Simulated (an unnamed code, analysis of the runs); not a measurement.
# Scatterers in a linear Al chain, part 3 of 4

Wanted: T(E), conductance and thermopower of the chain with each of a few defects.

unnamed code; DFT PBE, plane waves, PAW; relaxation of a chain's period (the session's first sound run).

So far, conductance of the junction (G₀): step 5 (the open system, 15 atoms, defect H placed at the side, top …) 0.947. Also channels at the energy nearest the Fermi level, one spin: step 3 (the wire at its relaxed period) 2.

### Step 6. Conductance and thermopower from T(E), 15 atoms

This step: Landauer integrals over the computed T(E), interpolated linearly between its energies (analysis of the runs above).

Conductance and thermopower are moments of T(E) over the thermal window; sliding the window along E stands for a gate that leaves T(E) rigid.

Numbers from this step:

- conductance at 300 K, interpolated from T(E): 0.9481 G₀
- thermopower at 300 K: -1.512 μV/K
- Lorenz number over L0: 1.014

T(E) held rigid; rough near sharp steps of T(E). Table of conductance at 300 K by shift of the leads' level:

shift of the leads' level (eV), log10 conductance at 300 K (G₀) and a bar from the least value:
```
    -1.65       -0.3 ######################
    -1.60       -0.2 #######################
    -1.50       -0.1 #########################
    -1.45       -0.1 #########################
    -1.35       -0.1 #########################
    -1.30       -0.3 ######################
    -1.25       -0.8 ###############
    -0.40       -2.0 
    -0.35       -1.4 ########
    -0.30       -0.9 ##############
    -0.20       -0.2 ########################
    -0.15        0.0 #########################
    -0.05        0.0 ##########################
     0.00        0.0 ##########################
     0.05        0.0 ##########################
     0.15        0.0 ##########################
     0.20        0.0 ##########################
     0.25        0.0 ##########################
     0.35        0.0 ##########################
     0.40        0.0 ##########################
     0.50        0.0 ##########################
     0.55        0.0 ##########################
     0.60        0.0 ##########################
     0.70        0.0 ##########################
     0.75        0.0 ##########################
     0.80        0.0 ##########################
     0.90        0.0 ###########################
     0.95        0.0 ###########################
     1.05        0.1 ###########################
     1.10        0.1 ###########################
     1.15        0.1 ###########################
     1.25        0.1 ############################
     1.30        0.1 ############################
     1.35        0.2 ############################
     1.45        0.2 #############################
     1.50        0.3 #############################
     1.60        0.3 ##############################
     1.65        0.3 ##############################
```

T(E) held rigid; rough near sharp steps of T(E). Table of thermopower at 300 K by shift of the leads' level:

shift of the leads' level (eV), thermopower at 300 K (μV/K) and a bar from the least value:
```
    -1.65        -20 ##########
    -1.55        -21 ##########
    -1.45        -11 ##########
    -1.40          6 ###########
    -1.30        104 ################
    -1.20        369 ##############################
    -0.35       -203 
    -0.30       -167 ##
    -0.20        -65 #######
    -0.10         -3 ##########
     0.00         -2 ###########
     0.05         -3 ###########
     0.15          0 ###########
     0.25          3 ###########
     0.35          1 ###########
     0.40          0 ###########
     0.50         -2 ###########
     0.60         -2 ###########
     0.70         -3 ###########
     0.75         -3 ##########
     0.85         -3 ###########
     0.95         -2 ###########
     1.05         -3 ##########
     1.10         -4 ##########
     1.20         -6 ##########
     1.30         -9 ##########
     1.40        -10 ##########
     1.45         -9 ##########
     1.55         -6 ##########
     1.65         -3 ##########
```

The two levels move by half the bias each and T(E) is held rigid. The current from the zero-bias T(E) by bias:

```csv
bias (V),current from the zero-bias T(E) (μA)
0.000,0
0.100,7.37
0.200,14.8
0.300,22.3
0.400,29.2
0.500,34.9
0.600,39.4
0.700,43.4
0.800,47.0
0.900,50.7
1.000,54.3
1.100,58.0
1.200,61.7
1.300,65.4
1.400,69.2
1.500,73.1
1.600,77.1
1.700,81.2
1.800,85.3
1.900,89.5
2.000,93.8
```

By hand, Mott's formula: S = −(π²k²T/3e) d ln T/dE, and π²k²T/3e = 7.33 μV/K × eV at 300 K. The computed T is 0.950 at -0.075 eV and 0.974 at +0.065 eV, so d ln T/dE ≈ 0.180 per eV and S ≈ -1.32 μV/K, against -1.51 from the integrals.

The thermopower is -1.51 μV/K. The Lorenz ratio is 1.01, where the Wiedemann-Franz law gives 1. Moving the level by up to 0.1 eV either way gives -3.4 to 0.45 μV/K.

### Step 7. Transmission, 14 atoms, defect one atom moved sideways, not relaxed

This step: DFT PBE, plane waves, PAW; transmission of a junction in a chain (unnamed code).

System of this step: linear Al chain, one atom moved sideways, not relaxed. The cell holds 14 atoms: 14 Al. Cell: a = 7.500 Å, b = 7.500 Å, c = 33.813 Å, α = 90.0°, β = 90.0°, γ = 90.0°. Regions: held atoms, 8 atoms (8 Al); free atoms, 6 atoms (6 Al). Vacuum lies along a and b. The structure's axis is c.

The transmission is computed for this geometry in the same way.

File input.yaml:

```yaml
crystal:
  lattice:
    - [7.5, 0.0, 0.0]
    - [0.0, 7.5, 0.0]
    - [0.0, 0.0, 33.8126998914]
  atoms:
    - { symbol: Al, position: [0.5, 0.5, 0.0] }
    - { symbol: Al, position: [0.5, 0.5, 0.071428571] }
    - { symbol: Al, position: [0.5, 0.5, 0.142857143] }
    - { symbol: Al, position: [0.5, 0.5, 0.214285714] }
    - { symbol: Al, position: [0.5, 0.5, 0.285714286] }
    - { symbol: Al, position: [0.5, 0.5, 0.357142857] }
    - { symbol: Al, position: [0.5, 0.5, 0.428571429] }
    - { symbol: Al, position: [0.66, 0.5, 0.5] }
    - { symbol: Al, position: [0.5, 0.5, 0.571428571] }
    - { symbol: Al, position: [0.5, 0.5, 0.642857143] }
    - { symbol: Al, position: [0.5, 0.5, 0.714285714] }
    - { symbol: Al, position: [0.5, 0.5, 0.785714286] }
    - { symbol: Al, position: [0.5, 0.5, 0.857142857] }
    - { symbol: Al, position: [0.5, 0.5, 0.928571429] }
kpoints:
  mp_grid: { grid: [1, 1, 4] }
scf:
  occupations: { method: fermi_dirac, width: 0.05 }
hamiltonian:
  xc: pbe
output:
  transmission:
    e_range: [-2, 2]
    de: 0.035
    kmesh: [1, 1]
    reduced_basis: true
    leads: [[13, 0]]
  dos: { projected: true, e_range: [-4, 3] }
  write_potential: true
  write_density: true
  volumetric_format: npy
```

Run with:

```
$ dft run input.yaml --threads 4 --pin off --max-ram 8192MiB --backend cpu --events-out ev --progress --plain --runs-dir out
```

Numbers of over 12 decimals in the logs are rounded to 6 here.

The log of the run:

```text
[...]
Crystal: 14 atoms, lattice volume = 1901.964 Å³
Basis set: ecut = 420 eV, 37217 PW (Γ)
Bands: 35, of which v1, the nominal top of the filled ones, is band 21 counted from 1 (20 counted from 0)
Symmetry: 4 space group operations
[...]
k-points: 3 of 4
[...]
SCF iter   1: F=—  HF=-7497.854786 eV  |F-HF|=—  |Δ(HF+E_count)|=         —  Δρ=2.58e-3  dr2=4.69e-1  ethr=1.77e-3  ⟨swp⟩=8.7  Hψ=633  notcnv=0
[...]
SCF iter   9: F=-7497.827843 eV  HF=-7497.827843 eV  |F-HF|=9.85e-9  |Δ(HF+E_count)|=   1.53e-9  Δρ=6.75e-7  dr2=2.48e-8  ethr=2.38e-10  ⟨swp⟩=10.3  Hψ=386  notcnv=0
SCF 1 converged in 9 iterations: F = -7497.827843 eV  dr2 = 2.48e-8
[...]
transmission: 42 of 252 steps passed
transmission: 84 of 252 steps passed
[...]
transmission: 252 of 252 steps passed
[...]
SCF converged after 9 iterations
Free energy (F): -7497.827843 eV
[...]
Internal energy: -7497.654672 eV  (E = F + TS)
E sigma→0 (E₀):  -7497.741258 eV
Entropy (-TS):   -0.173170 eV (-12.369 meV/atom)
Fermi energy:    -2.487985 eV
[...]
--- Band table (eV) ---
  k-point 0: bands = [... 17 lower, -2.7278, -2.7273, -2.6694, -2.4878, -2.3883, -2.3738, -2.2891, -1.9860, ... 10 higher]
  k-point 1: bands = [... 17 lower, -2.7532, -2.7020, -2.6279, -2.5335, -2.4484, -2.3304, -2.1996, -2.0508, ... 10 higher]
  k-point 2: bands = [... 17 lower, -2.7711, -2.6642, -2.5818, -2.5738, -2.5175, -2.2593, -2.1308, -2.0960, ... 10 higher]
--- Transmission ---
  basis      : 497 plane waves across, 42 finite elements along
  points     : 1, standing for a mesh of 1 x 1
[...]
filled         : 8.3 meV under the level at which it is neutral
    channels       : 2.000000e0 a spin
[...]
junction   : crystal 0 to crystal 0, 0.51 to 31.91 Å
    transmission   : 1.343744e0 a spin
[...]
conductance    : 1.8349e14 S/m² at 300 K (1.8339e14 on every other energy)
[...]
resistance     : 1.8201e-3 Ω µm² beyond half of each lead's own
```

The job ended after 17 s (4 threads of Arm Neoverse V2, shared host; peak memory 1.4 GiB).

Numbers from this step:

- energy at zero smearing: -7497.7413 eV
- transmission at the energy nearest the Fermi level, one spin: 1.344
- step of the lead's Hamiltonian: 8.6 meV
- conductance of the junction: 1.332 G₀

The transmission, one spin by energy, zero at the Fermi level:

```csv
energy (eV),"transmission, one spin"
-2.000,0.706
-1.790,0.665
-1.615,0.614
-1.405,0.472
-1.195,0
-0.985,0
-0.810,0
-0.600,0
-0.390,0
-0.215,0.887
-0.005,1.34
0.205,1.27
0.415,1.30
0.590,1.38
0.800,1.55
1.010,2.05
1.185,2.24
1.395,2.40
1.605,2.48
1.640,2.48
1.815,2.42
```

Open channels of the lead, one spin against energy, zero at the Fermi level:

```csv
energy (eV),"open channels of the lead, one spin"
-2.000,1
-1.895,1
-1.790,1
-1.685,1
-1.615,1
-1.510,1
-1.405,1
-1.300,1
-1.195,0
-1.090,0
-0.985,0
-0.915,0
-0.810,0
-0.705,0
-0.600,0
-0.495,0
-0.390,0
-0.285,2
-0.215,2
-0.110,2
-0.005,2
0.100,2
0.205,2
0.310,2
0.415,2
0.485,2
0.590,2
0.695,2
0.800,3
0.905,3
1.010,3
1.115,3
1.185,3
1.290,3
1.395,3
1.500,3
1.605,3
1.710,3
1.815,3
1.885,3
```

Projected DOS an atom over height of the atomic layer and energy from the Fermi level. Layers: Al Al Al Al Al Al Al Al Al Al Al Al Al Al (hydrogen named only where alone); broadened by a Gaussian of 0.15 eV, since few k-points sample the long cell.

Ten even steps from '0' (0.03 states/eV) to '9' (2.22 states/eV), each cell a mean:
```
33334235324333
53535245425353
34334244424334
34243343433424
53453453543543
55545764675455
88889976799888
77776667666777
11111112111111
00000000000000
00001112111000
00001112111000
11100001000011
11100001000011
00000000000000
00111001001110
00000000000000
11001101011001
10001000001000
00000101010000
01101111111011
00000001000000
```
Columns: height of the atomic layer (Å) from 0 to 31.4; rows upwards: energy from the Fermi level (eV) from -3.98 to 1.47.

The conductance is 1.33 G₀, with 2 channels a spin open in the lead. The lead's Hamiltonian steps by 8.6 meV, which the program lets pass, though it counts in the error estimate.

### Step 8. Conductance and thermopower from T(E), 14 atoms

This step: Landauer integrals over the computed T(E), interpolated linearly between its energies (analysis of the runs above).

Numbers from this step:

| Quantity | Value |
| --- | --- |
| conductance at 300 K, interpolated from T(E) | 1.331 G₀ |
| thermopower at 300 K | -1.156 μV/K |
| Lorenz number over L0 | 0.9704 |

T(E) held rigid; rough near sharp steps of T(E). Table of conductance at 300 K by shift of the leads' level:

```csv
shift of the leads' level (eV),conductance at 300 K (G₀)
-1.65,0.625
-1.60,0.606
-1.50,0.553
-1.45,0.511
-1.35,0.338
-1.30,0.184
-1.25,0.0546
-0.45,0.0154
-0.40,0.0844
-0.30,0.502
-0.25,0.723
-0.20,0.937
-0.10,1.24
-0.05,1.31
0.05,1.33
0.10,1.31
0.15,1.29
0.25,1.27
0.30,1.27
0.40,1.30
0.45,1.32
0.55,1.36
0.60,1.38
0.65,1.40
0.75,1.47
0.80,1.58
0.90,1.86
0.95,1.95
1.00,2.03
1.10,2.15
1.15,2.21
1.25,2.30
1.30,2.34
1.35,2.37
1.45,2.43
1.50,2.45
1.60,2.47
1.65,2.47
```

T(E) held rigid; rough near sharp steps of T(E). The thermopower at 300 K by shift of the leads' level:

shift of the leads' level (eV), thermopower at 300 K (μV/K) and a bar from the least value:
```
    -1.65          4 ###################
    -1.60          5 ###################
    -1.50         10 ###################
    -1.45         15 ###################
    -1.35         56 #####################
    -1.30        117 ########################
    -1.25        228 ##############################
    -0.45       -367 
    -0.40       -219 #######
    -0.30        -65 ###############
    -0.25        -44 ################
    -0.20        -31 #################
    -0.10        -11 ##################
    -0.05         -5 ##################
     0.05          1 ###################
     0.10          2 ###################
     0.15          2 ###################
     0.25          0 ###################
     0.30         -1 ##################
     0.40         -2 ##################
     0.45         -2 ##################
     0.55         -2 ##################
     0.60         -2 ##################
     0.65         -2 ##################
     0.75         -8 ##################
     0.80        -13 ##################
     0.90         -9 ##################
     0.95         -6 ##################
     1.00         -5 ##################
     1.10         -4 ##################
     1.15         -3 ##################
     1.25         -3 ##################
     1.30         -2 ##################
     1.35         -2 ##################
     1.45         -1 ##################
     1.50         -1 ##################
     1.60          0 ##################
     1.65          0 ###################
```

The two levels move by half the bias each and T(E) is held rigid. Current from the zero-bias T(E) against bias:

```csv
bias (V),current from the zero-bias T(E) (μA)
0.000,0
0.100,10.3
0.200,20.3
0.300,30.0
0.400,38.9
0.500,47.1
0.600,54.4
0.700,60.9
0.800,66.5
0.900,71.7
1.000,76.9
1.100,82.1
1.200,87.5
1.300,92.8
1.400,98.3
1.500,104
1.600,110
1.700,116
1.800,123
1.900,131
2.000,138
```

The thermopower is -1.16 μV/K. The Lorenz ratio is 0.97, where the Wiedemann-Franz law gives 1. Moving the level by up to 0.1 eV either way gives -11 to 2.0 μV/K.

### Step 9. Relaxation of the scattering region, 14 atoms, defect one Al replaced by Cu

This step: DFT PBE, plane waves, PAW; relaxation of a junction in a chain, ends held (unnamed code).

System of this step: linear Al chain, one Al replaced by Cu. The cell holds 14 atoms: 13 Al and 1 Cu. Its edges and angles: a = 7.500 Å, b = 7.500 Å, c = 34.011 Å, α = 90.0°, β = 90.0°, γ = 90.0°. Regions: held atoms, 7 atoms (7 Al); free atoms, 7 atoms (6 Al and 1 Cu). Vacuum lies along a and b. The structure's axis is c.

7 atoms at the defect are free to relax, while 7 stay where the perfect chain has them, so that the ends still repeat as a lead.

File input.yaml:

```yaml
crystal:
  lattice:
    - [7.5, 0.0, 0.0]
    - [0.0, 7.5, 0.0]
    - [0.0, 0.0, 34.0106998914]
  atoms:
    - { symbol: Al, position: [0.5, 0.5, 0.0] }
    - { symbol: Al, position: [0.5, 0.5, 0.071012736] }
    - { symbol: Al, position: [0.5, 0.5, 0.142025472] }
    - { symbol: Al, position: [0.5, 0.5, 0.213038208] }
    - { symbol: Al, position: [0.5, 0.5, 0.284050944] }
    - { symbol: Al, position: [0.5, 0.5, 0.35506368] }
    - { symbol: Al, position: [0.5, 0.5, 0.426076415] }
    - { symbol: Cu, position: [0.5, 0.5, 0.5] }
    - { symbol: Al, position: [0.5, 0.5, 0.573923585] }
    - { symbol: Al, position: [0.5, 0.5, 0.64493632] }
    - { symbol: Al, position: [0.5, 0.5, 0.715949056] }
    - { symbol: Al, position: [0.5, 0.5, 0.786961792] }
    - { symbol: Al, position: [0.5, 0.5, 0.857974528] }
    - { symbol: Al, position: [0.5, 0.5, 0.928987264] }
kpoints:
  mp_grid: { grid: [1, 1, 2] }
scf:
  occupations: { method: fermi_dirac, width: 0.05 }
hamiltonian:
  xc: pbe
relax:
  constraints: [{ sites: [0, 1, 2, 3, 11, 12, 13] }]
  f_tol: 0.03
  max_steps: 40
```

The log of the run:

```text
[...]
Crystal: 14 atoms, lattice volume = 1913.102 Å³
Basis set: ecut = 420 eV, 37441 PW (Γ), exchange–correlation on 108×108×480 points (8 copies of the dense FFT grid, shifted against one another)
Bands: 43, of which v1, the nominal top of the filled ones, is band 29 counted from 1 (28 counted from 0)
Symmetry: 16 space group operations
[...]
k-points: 2
[...]
SCF iter   1: F=—  HF=-13586.348376 eV  |F-HF|=—  |Δ(HF+E_count)|=         —  Δρ=3.51e-3  dr2=6.11e0  ethr=1.77e-3  ⟨swp⟩=8.0  Hψ=423  notcnv=0
[...]
SCF iter  10: F=-13586.131094 eV  HF=-13586.131096 eV  |F-HF|=1.67e-6  |Δ(HF+E_count)|=   1.12e-6  Δρ=5.55e-6  dr2=2.44e-6  ethr=3.88e-8  ⟨swp⟩=4.5  Hψ=257  notcnv=0
SCF 1 converged in 10 iterations: F = -13586.131094 eV  dr2 = 2.44e-6
[...]
relax step   1: F+E_penalty+E_count = -13586.13109418 eV  Δ(F+E_penalty+E_count) = +0.000e0 eV  max|allowed force component| = 1.481e0 eV/Å  Δτ_max = 0.0000 Å  (10 SCF iters, dr2 threshold 2.25e-5 eV, accepted)
[...]
SCF iter   7: F=-13586.327302 eV  HF=-13586.327321 eV  |F-HF|=1.87e-5  |Δ(HF+E_count)|=   4.46e-7  Δρ=2.55e-5  dr2=2.67e-5  ethr=1.72e-7  ⟨swp⟩=3.0  Hψ=286  notcnv=0
SCF 2 converged in 7 iterations: F = -13586.327302 eV  dr2 = 2.67e-5
relax step   2: F+E_penalty+E_count = -13586.32730235 eV  Δ(F+E_penalty+E_count) = -1.962e-1 eV  max|allowed force component| = 2.486e-1 eV/Å  Δτ_max = 0.1263 Å  (7 SCF iters, dr2 threshold 1.00e-4 eV, accepted)
SCF iter   1: F=—  HF=-13586.334492 eV  |F-HF|=—  |Δ(HF+E_count)|=         —  Δρ=4.67e-4  dr2=6.10e-2  ethr=1.26e-3  ⟨swp⟩=2.5  Hψ=146  notcnv=0
[...]
SCF iter   7: F=-13586.333287 eV  HF=-13586.333289 eV  |F-HF|=1.67e-6  |Δ(HF+E_count)|=   5.87e-8  Δρ=5.00e-6  dr2=2.39e-6  ethr=6.66e-9  ⟨swp⟩=5.0  Hψ=280  notcnv=0
SCF 3 converged in 7 iterations: F = -13586.333287 eV  dr2 = 2.39e-6
relax step   3: F+E_penalty+E_count = -13586.33328749 eV  Δ(F+E_penalty+E_count) = -5.985e-3 eV  max|allowed force component| = 6.924e-3 eV/Å  Δτ_max = 0.0268 Å  (7 SCF iters, dr2 threshold 3.86e-6 eV, accepted)
[...]
SCF iter   6: F=-13586.333289 eV  HF=-13586.333289 eV  |F-HF|=8.49e-9  |Δ(HF+E_count)|=   4.67e-9  Δρ=5.21e-7  dr2=1.34e-8  ethr=1.72e-10  ⟨swp⟩=4.0  Hψ=240  notcnv=0
SCF 4 converged in 6 iterations: F = -13586.333289 eV  dr2 = 1.34e-8
relax step   4: F+E_penalty+E_count = -13586.33328921 eV  Δ(F+E_penalty+E_count) = -1.722e-6 eV  max|allowed force component| = 7.353e-3 eV/Å  Δτ_max = 0.0000 Å  (6 SCF iters, accepted)
SCF converged after 6 iterations
Free energy (F): -13586.333289 eV
[...]
Internal energy: -13586.150563 eV  (E = F + TS)
E sigma→0 (E₀):  -13586.241926 eV
Entropy (-TS):   -0.182726 eV (-13.052 meV/atom)
Fermi energy:    -2.419664 eV
[...]
--- Forces (eV/Å), atoms counted from 1 ---
  atom   1  Al     0.00000000    -0.00000000     0.00000000
  atom   2  Al     0.00000000    -0.00000000    -0.03419531
  atom   3  Al    -0.00000000    -0.00000000    -0.04919754
  atom   4  Al     0.00000000     0.00000000     0.21691148
  atom   5  Al    -0.00000000    -0.00000000    -0.00506573
  atom   6  Al     0.00000000     0.00000000     0.00725918
  atom   7  Al    -0.00000000     0.00000000    -0.00735306
  atom   8  Cu    -0.00000000     0.00000000     0.00000000
  atom   9  Al    -0.00000000     0.00000000     0.00735306
  atom  10  Al     0.00000000    -0.00000000    -0.00725918
  atom  11  Al    -0.00000000     0.00000000     0.00506573
  atom  12  Al     0.00000000    -0.00000000    -0.21691148
  atom  13  Al    -0.00000000     0.00000000     0.04919754
  atom  14  Al     0.00000000    -0.00000000     0.03419531
  max |Σ_I F_I| component: 1.39e-17 eV/Å
--- Relaxed structure (4 steps of the walk, 4 accepted, 0 SCFs on fresh bases) ---
  F+E_penalty+E_count = -13586.33328921 eV   max|allowed force component| = 7.353e-3 eV/Å
  atoms:
    - { symbol: Al, position: [0.5, 0.5, 0.0] }
    - { symbol: Al, position: [0.5, 0.5, 0.071012736] }
    - { symbol: Al, position: [0.5, 0.5, 0.142025472] }
    - { symbol: Al, position: [0.5, 0.5, 0.213038208] }
    - { symbol: Al, position: [0.5, 0.5, 0.284778] }
    - { symbol: Al, position: [0.5, 0.5, 0.356430] }
    - { symbol: Al, position: [0.5, 0.5, 0.430578] }
    - { symbol: Cu, position: [0.5, 0.5, 0.5] }
    - { symbol: Al, position: [0.5, 0.5, 0.569422] }
    - { symbol: Al, position: [0.5, 0.5, 0.643570] }
    - { symbol: Al, position: [0.5, 0.5, 0.715222] }
    - { symbol: Al, position: [0.5, 0.5, 0.786961792] }
    - { symbol: Al, position: [0.5, 0.5, 0.857974528] }
    - { symbol: Al, position: [0.5, 0.5, 0.928987264] }
```

It took 10 s on 4 threads; peak memory 1.6 GiB.

Relaxation path:

```csv
step,energy less that of the first step (eV),largest force component (eV/Å)
1,0.0000,1.4807
2,-0.1962,0.2486
3,-0.2022,0.0069
4,-0.2022,0.0074
```

The run keeps the 16 symmetry operations that it works with, so distortions that break them were not tested.

The atoms that moved most (Å):

```csv
atom,dx,dy,dz,length
Al7,0.000,0.000,0.153,0.153
Al9,0.000,0.000,-0.153,0.153
Al10,0.000,0.000,-0.046,0.046
Al6,0.000,0.000,0.046,0.046
Al5,0.000,0.000,0.025,0.025
Al11,0.000,0.000,-0.025,0.025
```

This step gave:

| Item | Value |
| --- | --- |
| energy at zero smearing | -13586.2419 eV |

The largest force component on a free atom ends at 0.007 eV/Å, under the limit of 0.03. Cu ends nearest to Al at 2.36 Å and Al at 2.36 Å.

(Part 3 of 4 ends here.)

[Logs are printed without paths, hosts, clocks, repeated set-up lines and the standing remarks that a program may print on its own settings, such as how far it seeks lower states.]

[Hosts, paths, dates, database ids (printed as entryN), source tags and the programs' standing remarks are cut or masked in the printed files.]
